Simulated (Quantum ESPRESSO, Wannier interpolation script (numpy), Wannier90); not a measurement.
# 2H CrTe2 monolayer: anisotropy of the anomalous Hall effect, part 2 of 2

The moments of 2H CrTe2 monolayer are set along different axes. Does the Hall vector follow them, and does its size change?

Quantum ESPRESSO and Wannier90; PBE, plane waves, spinors with spin–orbit coupling; Wannier interpolation.

So far. Step 3 (Relaxation): Over 6 geometries the lattice constant goes from 3.660 to 3.665 Å and the thickness between the outer atoms from 3.41 to 3.40 Å; the total force ends at 0.0031 eV/Å. Step 4 (The state with spin–orbit coupling, Quantum ESPRESSO): The run ends ferromagnetic, in the typed pattern.

### 8. Interpolation on dense meshes

Level of this step: Wannier interpolation of PBE plane-wave DFT on spinors with spin-orbit coupling, PseudoDojo norm-conserving fully relativistic potentials; rigid bands, intrinsic parts; majority spin along the axis (Wannier interpolation script (numpy)).

Now the model is summed over the zone. Several meshes show the convergence; the finer ones use the symmetry of the state to skip equivalent points.

A script takes Wannier90's subspace and gauge as they are, with no iterations of its own, and reads the exact spin matrices. Pairs of states closer than 0.02 eV are damped in the spin and orbital sums (the key broadening serves the optics alone). Meshes are rounded to multiples of the Wannier mesh, and the results are averaged over the point group, which imposes its zeros and equalities. The cell holds 16.6 Å along the normal, vacuum included. Logs give S/cm of that cell; tables and results give the sheet's conductance, and components with a current or field along the normal have no meaning. The axis is that of the majority spin, which the programs print as a positive magnetization.

berry.in

```
seed = w
model = wannier90
reduce_mesh = true
fermi_energy = 1.34168
temperature = 100
threads = 4
electrons = 18
moments = 0.000 -0.000 2.498  0.000 -0.000 -0.194  -0.000 0.000 -0.194
meshes = 52 52 1  108 108 1  164 164 1
outer_window = -11.31 19.69
frozen_window = -11.31 4.34
broadening = 0.1
plane = -0.5 -0.5 -0.0  1 0 0  0 1 0
plane_points = 61
node_window = 0.2
node_mesh = 14
```

The run is started by

```
$ python berry.py berry.in
```

The program printed:

```text
Wannier interpolation of Berry-phase quantities

 bands 94, functions 28, k-points 16 (4 4 1), neighbours 8
 states in the outer window: 84 to 93; frozen: 25 to 26
 subspace: Omega_I = 35.3767 A^2 [...]; least singular value of the projections 3.83e-01; [...]; share on the trial orbitals 0.9454
 total spread 49.0424 A^2
   n      centre (A)                     spread (A^2)
   1   -0.0004    0.0002    8.2950     2.1834
   2   -0.0017    0.0009    8.2950     2.5285
   3    0.0000    0.0000    8.2950     0.8222
   4    0.0000    0.0000    8.2950     1.3675
   5    0.0000   -0.0042    8.2950     0.7842
   6    0.0000   -0.0028    8.2950     1.0039
[...]
sums are averaged over 12 operations of the point group (6 with time reversal)
 Fermi level of the model for 18 electrons at 100 K: 1.3139 eV (-28 meV from the typed one)
 model ready after 1 s

 anomalous Hall conductivity at the Fermi level (S/cm)
   mesh            T = 0: yz          zx          xy    |  T: yz          zx          xy       seconds   points summed
   52   52    1          0.0         0.0       -43.6  |         0.0         0.0       -41.0       1.1      2704
  108  108    1          0.0         0.0       -45.1  |         0.0         0.0       -40.6       0.9      2176
  164  164    1          0.0         0.0       -41.2  |         0.0         0.0       -40.0       2.0      4816
 mesh 52 52 1: spin Hall z:xy x:yz y:zx      12.6      -4.8      -4.3; orbital      99.8     -15.3      31.5; Nernst   0.000   0.000  -0.049
 mesh 108 108 1: spin Hall z:xy x:yz y:zx      12.4      -4.8      -4.3; orbital      99.9     -15.4      31.3; Nernst   0.000   0.000  -0.035
 mesh 164 164 1: spin Hall z:xy x:yz y:zx      12.2      -4.8      -4.3; orbital     100.1     -15.4      31.5; Nernst   0.000   0.000  -0.034
 largest part removed by the averaging on the shifted mesh 52 52 1 (noise of model and mesh): ahc 0, shc 0, ohc 0

 at the Fermi level, T = 100 K: states below 18.000, density of states 3.067 /eV a cell
 anomalous Nernst conductivity yz zx xy (A/(m K)):     0.000     0.000    -0.034
 plasma energies xx yy zz (eV):    1.664    1.664    0.000
 spin moment of the model (muB):    0.000    0.000    2.075
 orbital moment about the atoms (muB):   0.0000   0.0000   0.0299
 spin Hall conductivity ((hbar/e) S/cm); rows current, columns field
   x         0.0        0.0        0.0
             0.0        0.0       -4.8
             0.0        4.3        0.0
   y         0.0        0.0        4.8
             0.0        0.0        0.0
            -4.3        0.0        0.0
   z         0.0       12.2        0.0
           -12.2        0.0        0.0
             0.0        0.0        0.0
 orbital (atom-centred) Hall conductivity ((hbar/e) S/cm); rows current, columns field
   x         0.0        0.0        0.0
             0.0        0.0      -15.4
             0.0      -31.5        0.0
   y         0.0        0.0       15.4
             0.0        0.0        0.0
            31.5        0.0        0.0
   z         0.0      100.1        0.0
          -100.1        0.0        0.0
             0.0        0.0        0.0
[...]
curvature map on 61 x 61 points: largest |Omega| x y z (A^2)        0.0        0.0      107.7

 touching points of neighbouring bands within 0.2 eV: 0 found (0 s; the search isn't exhaustive)
    k (fractional)              lower band  E-EF (eV)  Chern number

 done after 7 s
```

Elapsed: 7.4 s, on 4 threads of Arm Neoverse V1, shared host; peak memory 0.14 GiB.

Counting electrons on the dense mesh moves the Fermi energy by -28 meV from the typed one; the mesh and smearing of the self-consistent run and the miss of the model all enter. All sums of the script use the moved value.

The model follows the run's bands within 1.5 eV of the Fermi energy to 29 meV r.m.s. and 172 meV at worst, inside the 50 and 400 meV that were set as limits.

On the meshes from coarse to fine the Hall conductance at 100 K reads -0.176, -0.174 and -0.171 e²/h. The last step changes it by about 2 %, in the same direction as the step before and not much less, so it is still drifting.

On the meshes from coarse to fine the spin Hall component z:xy at 100 K reads 0.054, 0.053 and 0.052 (hbar/e) e²/h. The value is small, and the last step changes it by about 8.6e-4.

T = 100 K, mesh [164, 164, 1]. Anomalous Hall conductivity, xy against shift of the Fermi energy, zero at the neutral filling:

| shift of the Fermi energy (eV) | anomalous Hall conductivity, xy (e²/h) |
| --- | --- |
| -1.50 | 2.45 |
| -1.40 | 1.02 |
| -1.35 | 1.15 |
| -1.25 | -0.341 |
| -1.20 | 0.219 |
| -1.10 | 0.951 |
| -1.00 | 0.172 |
| -0.95 | -1.15 |
| -0.85 | 0.286 |
| -0.75 | 0.958 |
| -0.70 | 0.82 |
| -0.60 | 1.63 |
| -0.55 | 1.62 |
| -0.45 | 0.226 |
| -0.35 | 0.169 |
| -0.30 | 0.146 |
| -0.20 | 0.079 |
| -0.10 | -0.042 |
| -0.05 | -0.149 |
| 0.00 | -0.171 |
| 0.05 | -0.107 |
| 0.10 | -0.038 |
| 0.20 | 0.003 |
| 0.30 | -0.012 |
| 0.35 | -0.025 |
| 0.45 | -0.055 |
| 0.55 | -0.085 |
| 0.60 | -0.101 |
| 0.70 | -0.147 |
| 0.75 | -0.167 |
| 0.85 | -0.212 |
| 0.95 | -0.148 |
| 1.00 | 2.01 |
| 1.10 | -1.11 |
| 1.20 | -0.851 |
| 1.25 | -0.734 |
| 1.35 | -0.886 |
| 1.40 | -0.788 |
| 1.50 | -0.721 |

T = 100 K, mesh [164, 164, 1]. The spin Hall conductivity, z:xy by shift of the Fermi energy, zero at the neutral filling:

| shift of the Fermi energy (eV) | spin Hall conductivity, z:xy ((hbar/e) e²/h) |
| --- | --- |
| -1.50 | -0.445 |
| -1.40 | 0.88 |
| -1.35 | 0.806 |
| -1.25 | 0.772 |
| -1.20 | 0.815 |
| -1.10 | 0.4 |
| -1.00 | 0.221 |
| -0.95 | -0.243 |
| -0.85 | 0.206 |
| -0.75 | 0.647 |
| -0.70 | 0.94 |
| -0.60 | 0.896 |
| -0.55 | 0.847 |
| -0.45 | 0.236 |
| -0.35 | 0.081 |
| -0.30 | 0.029 |
| -0.20 | -0.045 |
| -0.10 | -0.021 |
| -0.05 | 0.03 |
| 0.00 | 0.052 |
| 0.05 | 0.043 |
| 0.10 | 0.034 |
| 0.20 | 0.021 |
| 0.30 | 0.03 |
| 0.35 | 0.038 |
| 0.45 | 0.053 |
| 0.55 | 0.068 |
| 0.60 | 0.075 |
| 0.70 | 0.082 |
| 0.75 | 0.086 |
| 0.85 | 0.099 |
| 0.95 | 0.133 |
| 1.00 | 0.13 |
| 1.10 | 0.208 |
| 1.20 | 0.288 |
| 1.25 | 0.394 |
| 1.35 | 0.495 |
| 1.40 | 0.406 |
| 1.50 | 0.401 |

### 9. SCF on spinors, Quantum ESPRESSO

The moments are set along another axis, and the chain is run anew.

Starting order: parallel moments, majority spin along (1.00, 0.00, 0.00).

scf.in

```
&control
  calculation = 'scf', prefix = 'w', outdir = './tmp', pseudo_dir = './pseudo'
/
&system
  ibrav = 0, nat = 3, ntyp = 2
  ecutwfc = 80
  occupations = 'smearing', smearing = 'mv', degauss = 0.009996
  nbnd = 59
  noncolin = .true., lspinorb = .true.
  starting_magnetization(1) = 0.321, angle1(1) = 90.0000, angle2(1) = 0.0000
/
&electrons
  conv_thr = 1e-09, mixing_beta = 0.2, mixing_mode = 'plain', electron_maxstep = 100
/
CELL_PARAMETERS angstrom
 3.66545526 0.00000000 0.00000000
 -1.83272763 3.17437737 0.00000000
 0.00000000 0.00000000 16.59000000
ATOMIC_SPECIES
 Cr 1.0 Cr.upf
 Te 1.0 Te.upf
ATOMIC_POSITIONS crystal
 Cr -0.00000000 -0.00000000 0.50000000
 Te 0.33333333 0.66666667 0.60252612
 Te 0.33333333 0.66666667 0.39747388
K_POINTS automatic
 7 7 1 0 0 0
```

The run is started by

```
$ OMP_NUM_THREADS=1 mpirun -n 4 pw.x -nk 4 -in scf.in > scf.out
```

The program printed:

```text
[excerpt: banner, timings and solver notes left out]
[banner, memory and clock lines left out]
     bravais-lattice index     =            0
     lattice parameter (alat)  =       6.9267  a.u.
     unit-cell volume          =    1302.6552 (a.u.)^3
     number of atoms/cell      =            3
     number of atomic types    =            2
     number of electrons       =        46.00
[...]
xc contribution           =    -124.90168556 Ry
     ewald contribution        =     442.91201177 Ry
     total magnetization       =     2.05     0.00     0.00 Bohr mag/cell
     absolute magnetization    =     3.37 Bohr mag/cell
     convergence has been achieved in  16 iterations
     XML data file, charge density, pseudopotentials, collected wavefunctions
                                        0.00s GPU  (     307 calls)
                                        0.00s GPU  (     307 calls)
[key lines of the parts left out:]
!    total energy              =    -597.24652053 Ry
the Fermi energy is     1.3304 ev
```

Wall time 3.8 min (4 MPI ranks).

Numbers from this step:

| Quantity | Value |
| --- | --- |
| Fermi energy | 1.330 eV |
| magnetization | 2.05, 0, 0 μB |
| absolute magnetization | 3.37 μB |

The run ends ferromagnetic, in the typed pattern.

### 10. Wannier90

Wannier90 is run for this member, with no localisation steps.

w.win

```
num_wann = 28
num_bands = 94
exclude_bands = 1-28
dis_win_max = 19.69
dis_froz_max = 4.33
dis_num_iter = 100
dis_conv_tol = 1e-7
dis_mix_ratio = 0.8
num_iter = 0
conv_tol = 1e-6
conv_window = 4
num_print_cycles = 50
guiding_centres = true
spinors = true
spn_formatted = true
write_u_matrices = true
begin projections
f=-0.000000,-0.000000,0.500000:s;d
f=0.333333,0.666667,0.602526:s;p
f=0.333333,0.666667,0.397474:s;p
end projections
begin unit_cell_cart
ang
 3.66545526 0.00000000 0.00000000
 -1.83272763 3.17437737 0.00000000
 0.00000000 0.00000000 16.59000000
end unit_cell_cart
begin atoms_frac
Cr -0.00000000 -0.00000000 0.50000000
Te 0.33333333 0.66666667 0.60252612
Te 0.33333333 0.66666667 0.39747388
end atoms_frac
mp_grid = 4 4 1
begin kpoints
 0.0000000000 0.0000000000 0.0000000000
 0.0000000000 0.2500000000 0.0000000000
 0.0000000000 0.5000000000 0.0000000000
 ... (the rest of the uniform mesh)
end kpoints
```

The run is started by

```
$ OMP_NUM_THREADS=1 mpirun -n 4 wannier90.x w > wannier90.out
```

The program printed:

```text
[excerpt: banners, tables of k-points and intermediate centres left out]
                                    SYSTEM
                                    ------
                              Lattice Vectors (Ang)
                    a_1     3.665455   0.000000   0.000000
                    a_2    -1.832728   3.174377   0.000000
                    a_3     0.000000   0.000000  16.590000
                   Unit Cell Volume:     193.03358  (Ang^3)
                        Reciprocal-Space Vectors (Ang^-1)
                    b_1     1.714162   0.989672  -0.000000
[...]
 All done: wannier90 exiting
```

Wannier90's subspace iteration was stopped at its cap, which is common practice; the check of the interpolation is the first test of the model.

This step gave:

```
gauge-invariant spread : 33.25 Å²
diagonal spread        : 0.1304 Å²
off-diagonal spread    : 17.72 Å²
total spread           : 51.09 Å²
```

Interpolated by postw90 (geninterp) along a path through the zone, the model misses the run's bands near the Fermi energy by 29 meV r.m.s. (157 meV at most).

### 11. Berry-phase sums

The same sums are made on Wannier90's model.

berry.in

```
seed = w
model = wannier90
reduce_mesh = true
fermi_energy = 1.33038
temperature = 100
threads = 4
electrons = 18
moments = 2.483 -0.000 0.000  -0.194 0.000 -0.000  -0.194 0.000 0.000
meshes = 52 52 1  108 108 1  164 164 1
outer_window = -11.31 19.69
frozen_window = -11.31 4.33
broadening = 0.1
plane = -0.5 -0.5 -0.0  1 0 0  0 1 0
plane_points = 61
node_window = 0.2
node_mesh = 14
```

The run is started by

```
$ python berry.py berry.in
```

The program printed:

```text
Wannier interpolation of Berry-phase quantities

 bands 94, functions 28, k-points 16 (4 4 1), neighbours 8
 states in the outer window: 83 to 93; frozen: 24 to 26
 subspace: Omega_I = 33.2494 A^2 [...]; least singular value of the projections 1.70e-01; [...]; share on the trial orbitals 0.9055
 total spread 51.0949 A^2
   n      centre (A)                     spread (A^2)
   1   -0.0022   -0.0363    8.2950     3.2071
   2   -0.0022   -0.0363    8.2950     3.2071
   3    0.0000   -0.0103    8.2950     1.0845
   4    0.0000   -0.0103    8.2950     1.0845
   5    0.0000   -0.0033    8.2950     0.8907
   6    0.0000   -0.0033    8.2950     0.8907
[...]
sums are averaged over 4 operations of the point group (2 with time reversal)
 Fermi level of the model for 18 electrons at 100 K: 1.3023 eV (-28 meV from the typed one)
 model ready after 1 s

 anomalous Hall conductivity at the Fermi level (S/cm)
   mesh            T = 0: yz          zx          xy    |  T: yz          zx          xy       seconds   points summed
   52   52    1         -1.4         0.0         0.0  |        -1.4         0.0         0.0       1.1      2704
  108  108    1         -1.5         0.0         0.0  |        -1.4         0.0         0.0       1.3      3136
  164  164    1         -1.5         0.0         0.0  |        -1.4         0.0         0.0       2.8      7056
 mesh 52 52 1: spin Hall z:xy x:yz y:zx      14.3       3.5       0.2; orbital     206.3      -8.1      69.9; Nernst  -0.002   0.000   0.000
 mesh 108 108 1: spin Hall z:xy x:yz y:zx      14.0       3.5       0.2; orbital     205.9      -8.0      70.5; Nernst  -0.002   0.000   0.000
 mesh 164 164 1: spin Hall z:xy x:yz y:zx      14.0       3.5       0.2; orbital     205.7      -7.9      70.5; Nernst  -0.002   0.000   0.000
 largest part removed by the averaging on the shifted mesh 52 52 1 (noise of model and mesh): ahc 0, shc 0, ohc 2

 at the Fermi level, T = 100 K: states below 17.999, density of states 3.011 /eV a cell
 anomalous Nernst conductivity yz zx xy (A/(m K)):    -0.002     0.000     0.000
 plasma energies xx yy zz (eV):    1.771    1.542    0.000
 spin moment of the model (muB):    2.035    0.000    0.000
 orbital moment about the atoms (muB):  -0.0077   0.0000   0.0000
 spin Hall conductivity ((hbar/e) S/cm); rows current, columns field
   x         0.0        0.0        0.0
             0.0        0.0        3.5
             0.0       -1.6        0.0
   y         0.0        0.0        5.9
             0.0        0.0        0.0
             0.2        0.0        0.0
   z         0.0       14.0        0.0
             6.6        0.0        0.0
             0.0        0.0        0.0
 orbital (atom-centred) Hall conductivity ((hbar/e) S/cm); rows current, columns field
   x         0.0        0.0        0.0
             0.0        0.0       -7.9
             0.0      -44.5        0.0
   y         0.0        0.0       10.1
             0.0        0.0        0.0
            70.5        0.0        0.0
   z         0.0      205.7        0.0
           -94.8        0.0        0.0
             0.0        0.0        0.0
 Berry curvature dipole D_ab:   0.0000   0.0000   0.0793   0.0000   0.0000   0.0000   0.0000   0.0000   0.0000

[...]
curvature map on 61 x 61 points: largest |Omega| x y z (A^2)        0.5        0.3      130.1

 touching points of neighbouring bands within 0.2 eV: 0 found (0 s; the search isn't exhaustive)
    k (fractional)              lower band  E-EF (eV)  Chern number

 done after 8 s
```

The job ended after 8.7 s (4 threads; peak memory 0.14 GiB).

Counting electrons on the dense mesh moves the Fermi energy by -28 meV from the typed one; the mesh and smearing of the self-consistent run and the miss of the model all enter. All sums of the script use the moved value.

The model follows the run's bands within 1.5 eV of the Fermi energy to 29 meV r.m.s. and 157 meV at worst, inside the 50 and 400 meV that were set as limits.

The magnetic point group allows no Hall current in the plane, so the Hall and Nernst sums vanish at every filling.

### 12. Trends

| run | Hall conductance, xy (e²/h) | miss along the path near the Fermi energy, r.m.s. (eV) |
| --- | --- | --- |
| spin along (0.00, 0.00, 1.00) | -0.171 | 0.0288 |
| spin along (1.00, 0.00, 0.00) | 0 | 0.0287 |

### 13. Results

| Property | Result |
| --- | --- |
| Hall conductance, xy, spin along (0.00, 0.00, 1.00) | -0.171 e²/h |
| Hall conductance, xy, spin along (1.00, 0.00, 0.00) | 0 e²/h |

In words: The sheet's Hall conductance is -0.171 e²/h with the spin along the normal and 0 e²/h with it in the plane, where the symmetry of this direction forbids it at every filling. The free energy is lowest for spin along (1.00, 0.00, 0.00), by 1.6 meV a cell; on these meshes that difference is a rough guide at best. Only the intrinsic part is computed; wherever there are carriers, scattering adds side-jump and skew parts of either sign. The typed magnetic state was kept; it was not shown to be the lowest, and a real sample may order otherwise.

[Logs and program files are shortened in this print: banners, set-up blocks, solver, clock and traceback lines can be left out without a mark of their own.]

[Logs are printed without paths, hosts, clocks, repeated set-up lines and the standing remarks that a program may print on its own settings, such as how far it seeks lower states.]

[Hosts, paths, dates, database ids (printed as entryN), source tags and the programs' standing remarks are cut or masked in the printed files.]

[Where a cell is said to come from a database of computed structures, the database is the Materials Project.]

[Lattice constants of own cells that a recipe calls measured were typed without a cited source.]

[This study's Quantum ESPRESSO runs used version 7.5.]
